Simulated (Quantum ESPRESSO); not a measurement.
**Ca2SeO (invented, started as CuAu-ordered zincblende): deformation potentials from strained cells**

Aim: how do the band edges of Ca2SeO (invented, started as CuAu-ordered zincblende) move and split under small strains? The cell was relaxed beforehand at this level; its volume lies 27.3 % under that of the starting entry.

Calculated with Quantum ESPRESSO 7.5; DFT PBEsol, scalar-relativistic, plane waves, GBRV ultrasoft pseudopotentials.

## 1. The structure

It takes space group P4/mmm (No. 123, tetragonal). The conventional cell has a = 4.569 Å, b = 4.569 Å, c = 3.948 Å, α = 90.00°, β = 90.00°, γ = 90.00°. O has 4 Ca at 2.28 Å nearest. Se has 8 Ca at 3.02 Å nearest. Ca has 2 O at 2.28 Å and 4 Se at 3.02 Å nearest. Farther neighbours and most contacts between anions are not listed.

As a file:

```cif
data_structure
_symmetry_space_group_name_H-M 'P4/mmm'
_symmetry_Int_Tables_number 123
_cell_length_a 4.5693
_cell_length_b 4.5693
_cell_length_c 3.9475
_cell_angle_alpha 90.000
_cell_angle_beta 90.000
_cell_angle_gamma 90.000
_cell_volume 82.42
loop_
_atom_site_label
_atom_site_type_symbol
_atom_site_symmetry_multiplicity
_atom_site_Wyckoff_symbol
_atom_site_fract_x
_atom_site_fract_y
_atom_site_fract_z
_atom_site_occupancy
O1 O 1 a 0.00000 0.00000 0.00000 1
Se1 Se 1 d 0.50000 0.50000 0.50000 1
Ca1 Ca 2 f 0.00000 0.50000 0.00000 1
```

## 2. Ground state

The self-consistent density of the unstrained cell, on which its band runs build.

The input, scf.in:

```
 &control
    calculation='scf',
    prefix='x',
    outdir='./tmp',
    pseudo_dir='./pseudo',
    tprnfor=.true.,
    tstress=.true.,
 /
 &system
    ibrav=0,
    nat=4,
    ntyp=3,
    ecutwfc=45.0,
    ecutrho=270.0,
    occupations='fixed',
    nbnd=18,
 /
 &electrons
    conv_thr=1.0d-12,
    mixing_beta=0.7,
    electron_maxstep=100,
 /
ATOMIC_SPECIES
 O      15.9990  O.upf
 Se     78.9710  Se.upf
 Ca     40.0780  Ca.upf
CELL_PARAMETERS angstrom
     4.569271636    0.000000000    0.000000000
     0.000000000    4.569271636    0.000000000
     0.000000000    0.000000000    3.947503825
ATOMIC_POSITIONS crystal
 O      0.000000000   0.000000000   0.000000000
 Se     0.500000000   0.500000000   0.500000000
 Ca     0.000000000   0.500000000   0.000000000
 Ca     0.500000000   0.000000000   1.000000000
K_POINTS automatic
 6 6 4 0 0 0
```

Started as:

```sh
> OMP_NUM_THREADS=1 mpirun -n 4 pw.x -nk 4 -in scf.in > scf.out
```

The log of the run:

```text
Program PWSCF v.7.5

     This program is part of the open-source Quantum ESPRESSO suite
     for quantum simulation of materials; please cite
         "P. Giannozzi et al., J. Phys.:Condens. Matter 21 395502 (2009);
         "P. Giannozzi et al., J. Phys.:Condens. Matter 29 465901 (2017);
         "P. Giannozzi et al., J. Chem. Phys. 152 154105 (2020);
     in publications or presentations arising from this work. More details at

     Message from routine setup:
[...]
Total force =     0.000000     Total SCF correction =     0.000000

     Computing stress (Cartesian axis) and pressure

          total   stress  (Ry/bohr**3)                   (kbar)     P=       -0.07
  -0.00000004   0.00000000   0.00000000           -0.01        0.00        0.00
   0.00000000  -0.00000004   0.00000000            0.00       -0.01        0.00
   0.00000000   0.00000000  -0.00000140            0.00        0.00       -0.21

     Writing all to output data dir ./tmp/x.save/ :
     XML data file, charge density, pseudopotentials, collected wavefunctions

   JOB DONE.
[key lines of the parts left out:]
!    total energy              =    -225.74691509 Ry
convergence has been achieved in  15 iterations
```

Wall time 16 s (4 MPI ranks of Arm Neoverse V1, shared host); peak memory 0.11 GiB.

A gap read on the k-mesh alone can miss the band edges.

This step gave:

```yaml
free_energy: -3071.4433 eV
energy_per_atom: -767.8608 eV
volume_per_atom: 20.60 Å³
pressure: -0.007667 GPa
gap_on_the_ground_state_mesh: 1.829 eV
```

At this level the gap is 1.83 eV on the k-mesh of the self-consistent run, which can miss the band edges.

## 3. Effective masses

The curvature is taken from levels at small steps around each extremum, in 13 directions and at two step lengths.

The input, bands.in:

```
 &control
  verbosity = 'high'
    calculation='bands',
    prefix='x',
    outdir='./tmp',
    pseudo_dir='./pseudo',
 /
 &system
  nbnd = 26
    ibrav=0,
    nat=4,
    ntyp=3,
    ecutwfc=45.0,
    ecutrho=270.0,
    occupations='fixed',
 /
 &electrons
  diago_full_acc = .true.
  diago_thr_init = 1.0d-9
    conv_thr=1.0d-12,
    mixing_beta=0.7,
    electron_maxstep=100,
 /
ATOMIC_SPECIES
 O      15.9990  O.upf
 Se     78.9710  Se.upf
 Ca     40.0780  Ca.upf
CELL_PARAMETERS angstrom
     4.569271636    0.000000000    0.000000000
     0.000000000    4.569271636    0.000000000
     0.000000000    0.000000000    3.947503825
ATOMIC_POSITIONS crystal
 O      0.000000000   0.000000000   0.000000000
 Se     0.500000000   0.500000000   0.500000000
 Ca     0.000000000   0.500000000   0.000000000
 Ca     0.500000000   0.000000000   1.000000000
K_POINTS crystal
 159
   0.000000000  0.000000000  0.000000000 1
   0.005817777  0.000000000  0.000000000 1
   0.000000000  0.005817777  0.000000000 1
   0.000000000  0.000000000  0.005026118 1
   0.004113790  0.004113790  0.000000000 1
   0.004113790 -0.004113790  0.000000000 1
   0.004113790  0.000000000  0.003554002 1
   0.004113790  0.000000000 -0.003554002 1
      [... 151 more points cut here ...]
```

Started as:

```sh
> OMP_NUM_THREADS=1 mpirun -n 4 pw.x -nk 4 -in bands.in > bands.out
```

The log of the run:

```text
[banner, memory and clock lines left out]
Program PWSCF v.7.5

     Atomic positions and unit cell read from directory:
     ./tmp/x.save/

     Message from routine setup:
     using ibrav=0 with symmetry is DISCOURAGED, use correct ibrav instead

     G-vector sticks info

     bravais-lattice index     =            0
     lattice parameter (alat)  =       8.6347  a.u.
     unit-cell volume          =     556.1771 (a.u.)^3
     number of atoms/cell      =            4
     number of atomic types    =            3
     number of electrons       =        32.00
[...]
k = 0.0058 0.0000 0.0000 (  2783 PWs)   bands (ev):

[...]
k = 0.0000 0.0058 0.0000 (  2783 PWs)   bands (ev):

[...]
k = 0.0000 0.0000 0.0058 (  2771 PWs)   bands (ev):

[...]
13.6329  13.6405

     [... levels at further points cut ...]
          k = 0.0336-0.5336-0.6123 (  2850 PWs)   bands (ev):

[...]
-8.4634  -5.1014   3.0725   3.8602   4.5422   4.7834   5.4355   6.0453
    10.5937  10.6400  10.7647  11.9215  12.0989  12.5105  12.8010  12.8367
    13.1393  14.1128

     XML data file, pseudopotentials, collected wavefunctions
```

It took 54 s on 4 MPI ranks; peak memory 0.09 GiB.

Numbers from this step:

```
gap                             : 1.829 eV
least direct gap at the extrema : 1.829 eV
```

Principal masses from central differences at 0.008 and 0.03 1/Å; none where several bands meet, where no mass tensor could be fitted or where the gap at the point is too small for a parabola; 0.04 and 0.08 1/Å away from Γ, extrapolated to zero step, since the plane-wave count jumps with k. Band extrema:

| band | point | k1 | k2 | k3 | valleys in the zone | degeneracy | E - E_VBM (eV) | direct gap there (eV) | m1 (m_e) | m2 (m_e) | m3 (m_e) | DOS mass of one valley (m_e) | conductivity mass (m_e) | non-parabolicity (1/eV) |
| --- | --- | --- | --- | --- | --- | --- | --- | --- | --- | --- | --- | --- | --- | --- |
| conduction | Γ | 0 | 0 | 0 | 1 | 1 | 1.829 | 1.829 | 0.177 | 0.739 | 0.739 | 0.459 | 0.359 | - |
| valence | Γ | 0 | 0 | 0 | 1 | 1 | 0 | 1.829 | 0.295 | 1.05 | 1.05 | 0.688 | 0.567 | - |
| valence | R | 0 | -0.5 | -0.5 | 2 | 1 | -0.2022 | 4.512 | 0.704 | 1.13 | 1.6 | 1.09 | 1.03 | - |

The refined gap is 1.829 eV, within a few meV of the value on the ground-state mesh.

## 4. Ground state of the strained cell: uniform, +1 %

Uniform scaling of the cell gives the volume potentials and the stiffness against it.

The cell differs from the one that the last finished run ended in (a 4.569 → 4.615 Å, b 4.569 → 4.615 Å, c 3.948 → 3.987 Å).

scf.in: that of step 2 with these lines changed.

```diff
@@ -18,3 +18,3 @@
  &electrons
-    conv_thr=1.0d-12,
+    conv_thr=1.0d-10,
     mixing_beta=0.7,
@@ -27,5 +27,5 @@
 CELL_PARAMETERS angstrom
-     4.569271636    0.000000000    0.000000000
-     0.000000000    4.569271636    0.000000000
-     0.000000000    0.000000000    3.947503825
+     4.614964352    0.000000000    0.000000000
+     0.000000000    4.614964352    0.000000000
+     0.000000000    0.000000000    3.986978863
 ATOMIC_POSITIONS crystal
@@ -36,2 +36,2 @@
 K_POINTS automatic
- 6 6 4 0 0 0
+ 4 4 6 0 0 0
```

Started as:

```sh
> OMP_NUM_THREADS=1 mpirun -n 4 pw.x -nk 4 -in scf.in > scf.out
```

The log of the run:

```text
[banner, memory and clock lines left out]
Program PWSCF v.7.5

     Message from routine setup:
     using ibrav=0 with symmetry is DISCOURAGED, use correct ibrav instead

     G-vector sticks info

     bravais-lattice index     =            0
     lattice parameter (alat)  =       8.7210  a.u.
     unit-cell volume          =     573.0298 (a.u.)^3
     number of atoms/cell      =            4
     number of atomic types    =            3
     number of electrons       =        32.00
[...]
atom    4 type  3   force =     0.00000000    0.00000000    0.00000000

     Total force =     0.000000     Total SCF correction =     0.000000

     Computing stress (Cartesian axis) and pressure

          total   stress  (Ry/bohr**3)                   (kbar)     P=      -19.24
  -0.00014839   0.00000000   0.00000000          -21.83        0.00        0.00
   0.00000000  -0.00014839   0.00000000            0.00      -21.83        0.00
   0.00000000   0.00000000  -0.00009559            0.00        0.00      -14.06

     XML data file, charge density, pseudopotentials, collected wavefunctions
[key lines of the parts left out:]
!    total energy              =    -225.74630385 Ry
convergence has been achieved in  12 iterations
```

Run time: 12 s. Hardware: 4 MPI ranks; peak memory 0.16 GiB.

The run ends at a pressure of -1.92 GPa.

## 5. Strained cell: uniform, +1 %

The levels at the band extrema in this cell.

The input, bands.in:

```
 &control
  verbosity = 'high'
    calculation='bands',
    prefix='x',
    outdir='./tmp',
    pseudo_dir='./pseudo',
 /
 &system
  nbnd = 23
    ibrav=0,
    nat=4,
    ntyp=3,
    ecutwfc=45.0,
    ecutrho=270.0,
    occupations='fixed',
 /
 &electrons
  diago_full_acc = .true.
  diago_thr_init = 1.0d-9
    conv_thr=1.0d-10,
    mixing_beta=0.7,
    electron_maxstep=100,
 /
ATOMIC_SPECIES
 O      15.9990  O.upf
 Se     78.9710  Se.upf
 Ca     40.0780  Ca.upf
CELL_PARAMETERS angstrom
     4.614964352    0.000000000    0.000000000
     0.000000000    4.614964352    0.000000000
     0.000000000    0.000000000    3.986978863
ATOMIC_POSITIONS crystal
 O      0.000000000   0.000000000   0.000000000
 Se     0.500000000   0.500000000   0.500000000
 Ca     0.000000000   0.500000000   0.000000000
 Ca     0.500000000   0.000000000   1.000000000
K_POINTS crystal
 2
   0.000000000  0.000000000  0.000000000 1
   0.000000000  0.000000000  0.000000000 1
```

Started as:

```sh
> OMP_NUM_THREADS=1 mpirun -n 4 pw.x -nk 4 -in bands.in > bands.out
```

The log of the run:

```text
[banner, memory and clock lines left out]
Program PWSCF v.7.5

     Atomic positions and unit cell read from directory:
     ./tmp/x.save/

     Message from routine setup:
     using ibrav=0 with symmetry is DISCOURAGED, use correct ibrav instead

     Message from routine divide_et_impera:
     suboptimal parallelization: some nodes have no k-points

     G-vector sticks info

     bravais-lattice index     =            0
     lattice parameter (alat)  =       8.7210  a.u.
     unit-cell volume          =     573.0298 (a.u.)^3
     number of atoms/cell      =            4
[...]
ethr =  1.00E-09,  avg # of iterations = 31.0

     End of band structure calculation

          k = 0.0000 0.0000 0.0000 (  2981 PWs)   bands (ev):

   -33.0406 -32.9414 -14.3845 -14.3845 -14.1864 -14.0800 -13.8921 -13.8921
    -9.2773  -5.7843   4.5451   4.5451   5.1147   5.7583   5.7583   5.9886
     7.8472   9.0128   9.0700   9.4556  10.3567  10.3567  12.6848

          k = 0.0000 0.0000 0.0000 (  2981 PWs)   bands (ev):

   -33.0406 -32.9414 -14.3845 -14.3845 -14.1864 -14.0800 -13.8921 -13.8921
    -9.2773  -5.7843   4.5451   4.5451   5.1147   5.7583   5.7583   5.9886
     7.8472   9.0128   9.0700   9.4556  10.3567  10.3567  12.6848

     XML data file, pseudopotentials, collected wavefunctions
```

Run time: 2.2 s. Hardware: 4 MPI ranks; peak memory 0.16 GiB; 8.7 s of CPU time.

From the highest filled level of the list; bands 1 to 16 are filled. Levels at the listed points:

| k1 | k2 | k3 | band 14 (eV) | band 15 (eV) | band 16 (eV) | band 17 (eV) | band 18 (eV) | band 19 (eV) |
| --- | --- | --- | --- | --- | --- | --- | --- | --- |
| 0 | 0 | 0 | -0.2303 | -0.2303 | 0 | 1.859 | 3.024 | 3.082 |
| 0 | 0 | 0 | -0.2303 | -0.2303 | 0 | 1.859 | 3.024 | 3.082 |

## 6. Ground state of the strained cell: uniform, -1 %

The same strain reversed: the difference of the two runs gives the linear term.

The cell differs from the one that the last finished run ended in (a 4.615 → 4.524 Å, b 4.615 → 4.524 Å, c 3.987 → 3.908 Å).

scf.in: that of step 4 with these lines changed.

```diff
@@ -27,5 +27,5 @@
 CELL_PARAMETERS angstrom
-     4.614964352    0.000000000    0.000000000
-     0.000000000    4.614964352    0.000000000
-     0.000000000    0.000000000    3.986978863
+     4.523578920    0.000000000    0.000000000
+     0.000000000    4.523578920    0.000000000
+     0.000000000    0.000000000    3.908028787
 ATOMIC_POSITIONS crystal
```

Started as:

```sh
> OMP_NUM_THREADS=1 mpirun -n 4 pw.x -nk 4 -in scf.in > scf.out
```

The log of the run:

```text
[banner, memory and clock lines left out]
Program PWSCF v.7.5

     Message from routine setup:
     using ibrav=0 with symmetry is DISCOURAGED, use correct ibrav instead

     G-vector sticks info

     bravais-lattice index     =            0
     lattice parameter (alat)  =       8.5483  a.u.
     unit-cell volume          =     539.6581 (a.u.)^3
     number of atoms/cell      =            4
     number of atomic types    =            3
     number of electrons       =        32.00
[...]
atom    4 type  3   force =     0.00000000    0.00000000    0.00000000

     Total force =     0.000000     Total SCF correction =     0.000000

     Computing stress (Cartesian axis) and pressure

          total   stress  (Ry/bohr**3)                   (kbar)     P=       21.53
   0.00017510   0.00000000   0.00000000           25.76        0.00        0.00
   0.00000000   0.00017510   0.00000000            0.00       25.76        0.00
   0.00000000   0.00000000   0.00008897            0.00        0.00       13.09

     XML data file, charge density, pseudopotentials, collected wavefunctions
[key lines of the parts left out:]
!    total energy              =    -225.74618965 Ry
convergence has been achieved in  13 iterations
```

It took 11 s on 4 MPI ranks; peak memory 0.16 GiB; 43 s of CPU time.

The run ends at a pressure of 2.15 GPa.

## 7. Strained cell: uniform, -1 %

bands.in: that of step 5 with these lines changed.

```diff
@@ -28,5 +28,5 @@
 CELL_PARAMETERS angstrom
-     4.614964352    0.000000000    0.000000000
-     0.000000000    4.614964352    0.000000000
-     0.000000000    0.000000000    3.986978863
+     4.523578920    0.000000000    0.000000000
+     0.000000000    4.523578920    0.000000000
+     0.000000000    0.000000000    3.908028787
 ATOMIC_POSITIONS crystal
```

Started as:

```sh
> OMP_NUM_THREADS=1 mpirun -n 4 pw.x -nk 4 -in bands.in > bands.out
```

The log of the run:

```text
[banner, memory and clock lines left out]
Program PWSCF v.7.5

     Atomic positions and unit cell read from directory:
     ./tmp/x.save/

     Message from routine setup:
     using ibrav=0 with symmetry is DISCOURAGED, use correct ibrav instead

     Message from routine divide_et_impera:
     suboptimal parallelization: some nodes have no k-points

     G-vector sticks info

     bravais-lattice index     =            0
     lattice parameter (alat)  =       8.5483  a.u.
     unit-cell volume          =     539.6581 (a.u.)^3
     number of atoms/cell      =            4
[...]
ethr =  1.00E-09,  avg # of iterations = 32.0

     End of band structure calculation

          k = 0.0000 0.0000 0.0000 (  2707 PWs)   bands (ev):

   -32.2286 -32.1013 -13.6291 -13.6291 -13.3827 -13.2501 -13.0703 -13.0703
    -8.8150  -5.3121   5.1411   5.1411   5.7112   6.3881   6.3881   6.5637
     8.3589   9.6612   9.9675  10.1052  11.0239  11.0239  13.5345

          k = 0.0000 0.0000 0.0000 (  2707 PWs)   bands (ev):

   -32.2286 -32.1013 -13.6291 -13.6291 -13.3827 -13.2501 -13.0703 -13.0703
    -8.8150  -5.3121   5.1411   5.1411   5.7112   6.3881   6.3881   6.5637
     8.3589   9.6612   9.9675  10.1052  11.0239  11.0239  13.5345

     XML data file, pseudopotentials, collected wavefunctions
```

It took 2.2 s on 4 MPI ranks; peak memory 0.16 GiB; 8.3 s of CPU time.

From the highest filled level of the list; bands 1 to 16 are filled. Levels at the listed points:

| k1 | k2 | k3 | band 14 (eV) | band 15 (eV) | band 16 (eV) | band 17 (eV) | band 18 (eV) | band 19 (eV) |
| --- | --- | --- | --- | --- | --- | --- | --- | --- |
| 0 | 0 | 0 | -0.1756 | -0.1756 | 0 | 1.795 | 3.098 | 3.404 |
| 0 | 0 | 0 | -0.1756 | -0.1756 | 0 | 1.795 | 3.098 | 3.404 |

## 8. Ground state of the strained cell: along x, +1 %

A stretch along x gives the potentials and stresses for that axis.

The cell differs from the one that the last finished run ended in (a 4.524 → 4.615 Å, b 4.524 → 4.569 Å, c 3.908 → 3.948 Å).

scf.in: that of step 6 with these lines changed.

```diff
@@ -27,5 +27,5 @@
 CELL_PARAMETERS angstrom
-     4.523578920    0.000000000    0.000000000
-     0.000000000    4.523578920    0.000000000
-     0.000000000    0.000000000    3.908028787
+     4.614964352    0.000000000    0.000000000
+     0.000000000    4.569271636    0.000000000
+     0.000000000    0.000000000    3.947503825
 ATOMIC_POSITIONS crystal
```

Started as:

```sh
> OMP_NUM_THREADS=1 mpirun -n 4 pw.x -nk 4 -in scf.in > scf.out
```

The log of the run:

```text
[banner, memory and clock lines left out]
Program PWSCF v.7.5

     Message from routine setup:
     using ibrav=0 with symmetry is DISCOURAGED, use correct ibrav instead

     G-vector sticks info

     bravais-lattice index     =            0
     lattice parameter (alat)  =       8.7210  a.u.
     unit-cell volume          =     561.7389 (a.u.)^3
     number of atoms/cell      =            4
     number of atomic types    =            3
     number of electrons       =        32.00
[...]
atom    4 type  3   force =     0.00000000    0.00000000    0.00000000

     Total force =     0.000000     Total SCF correction =     0.000000

     Computing stress (Cartesian axis) and pressure

          total   stress  (Ry/bohr**3)                   (kbar)     P=       -7.82
  -0.00010063   0.00000000   0.00000000          -14.80        0.00        0.00
   0.00000000  -0.00003733   0.00000000            0.00       -5.49        0.00
   0.00000000   0.00000000  -0.00002160            0.00        0.00       -3.18

     XML data file, charge density, pseudopotentials, collected wavefunctions
[key lines of the parts left out:]
!    total energy              =    -225.74713818 Ry
convergence has been achieved in  13 iterations
```

Wall time 16 s (4 MPI ranks); peak memory 0.16 GiB; 65 s of CPU time.

The run ends at a pressure of -0.78 GPa.

## 9. Strained cell: along x, +1 %

bands.in: that of step 7 with these lines changed.

```diff
@@ -28,5 +28,5 @@
 CELL_PARAMETERS angstrom
-     4.523578920    0.000000000    0.000000000
-     0.000000000    4.523578920    0.000000000
-     0.000000000    0.000000000    3.908028787
+     4.614964352    0.000000000    0.000000000
+     0.000000000    4.569271636    0.000000000
+     0.000000000    0.000000000    3.947503825
 ATOMIC_POSITIONS crystal
```

Started as:

```sh
> OMP_NUM_THREADS=1 mpirun -n 4 pw.x -nk 4 -in bands.in > bands.out
```

The log of the run:

```text
[banner, memory and clock lines left out]
Program PWSCF v.7.5

     Atomic positions and unit cell read from directory:
     ./tmp/x.save/

     Message from routine setup:
     using ibrav=0 with symmetry is DISCOURAGED, use correct ibrav instead

     Message from routine divide_et_impera:
     suboptimal parallelization: some nodes have no k-points

     G-vector sticks info

     bravais-lattice index     =            0
     lattice parameter (alat)  =       8.7210  a.u.
     unit-cell volume          =     561.7389 (a.u.)^3
     number of atoms/cell      =            4
[...]
ethr =  1.00E-09,  avg # of iterations = 90.0

     End of band structure calculation

          k = 0.0000 0.0000 0.0000 (  2843 PWs)   bands (ev):

   -32.7815 -32.6648 -14.1438 -14.1256 -13.9290 -13.8085 -13.6370 -13.6133
    -9.1075  -5.6377   4.6982   4.7562   5.3351   5.9518   5.9798   6.1936
     8.0301   9.2647   9.3250   9.6499  10.5869  10.5952  12.9585

          k = 0.0000 0.0000 0.0000 (  2843 PWs)   bands (ev):

   -32.7815 -32.6648 -14.1438 -14.1256 -13.9290 -13.8085 -13.6370 -13.6133
    -9.1075  -5.6377   4.6982   4.7562   5.3351   5.9518   5.9798   6.1936
     8.0301   9.2647   9.3250   9.6499  10.5869  10.5952  12.9585

     XML data file, pseudopotentials, collected wavefunctions
```

The job ended after 2.5 s (4 MPI ranks; peak memory 0.16 GiB).

From the highest filled level of the list; bands 1 to 16 are filled. Levels at the listed points:

| k1 | k2 | k3 | band 14 (eV) | band 15 (eV) | band 16 (eV) | band 17 (eV) | band 18 (eV) | band 19 (eV) |
| --- | --- | --- | --- | --- | --- | --- | --- | --- |
| 0 | 0 | 0 | -0.2418 | -0.2138 | 0 | 1.837 | 3.071 | 3.131 |
| 0 | 0 | 0 | -0.2418 | -0.2138 | 0 | 1.837 | 3.071 | 3.131 |

(Part 1 of 2 ends here.)

[Launcher and loader lines and one remark on files are left out of these logs.]

[Logs are printed without paths, hosts, clocks, repeated set-up lines and the standing remarks that a program may print on its own settings, such as how far it seeks lower states.]

[Hosts, paths, dates, database ids (printed as entryN), source tags and the programs' standing remarks are cut or masked in the printed files.]
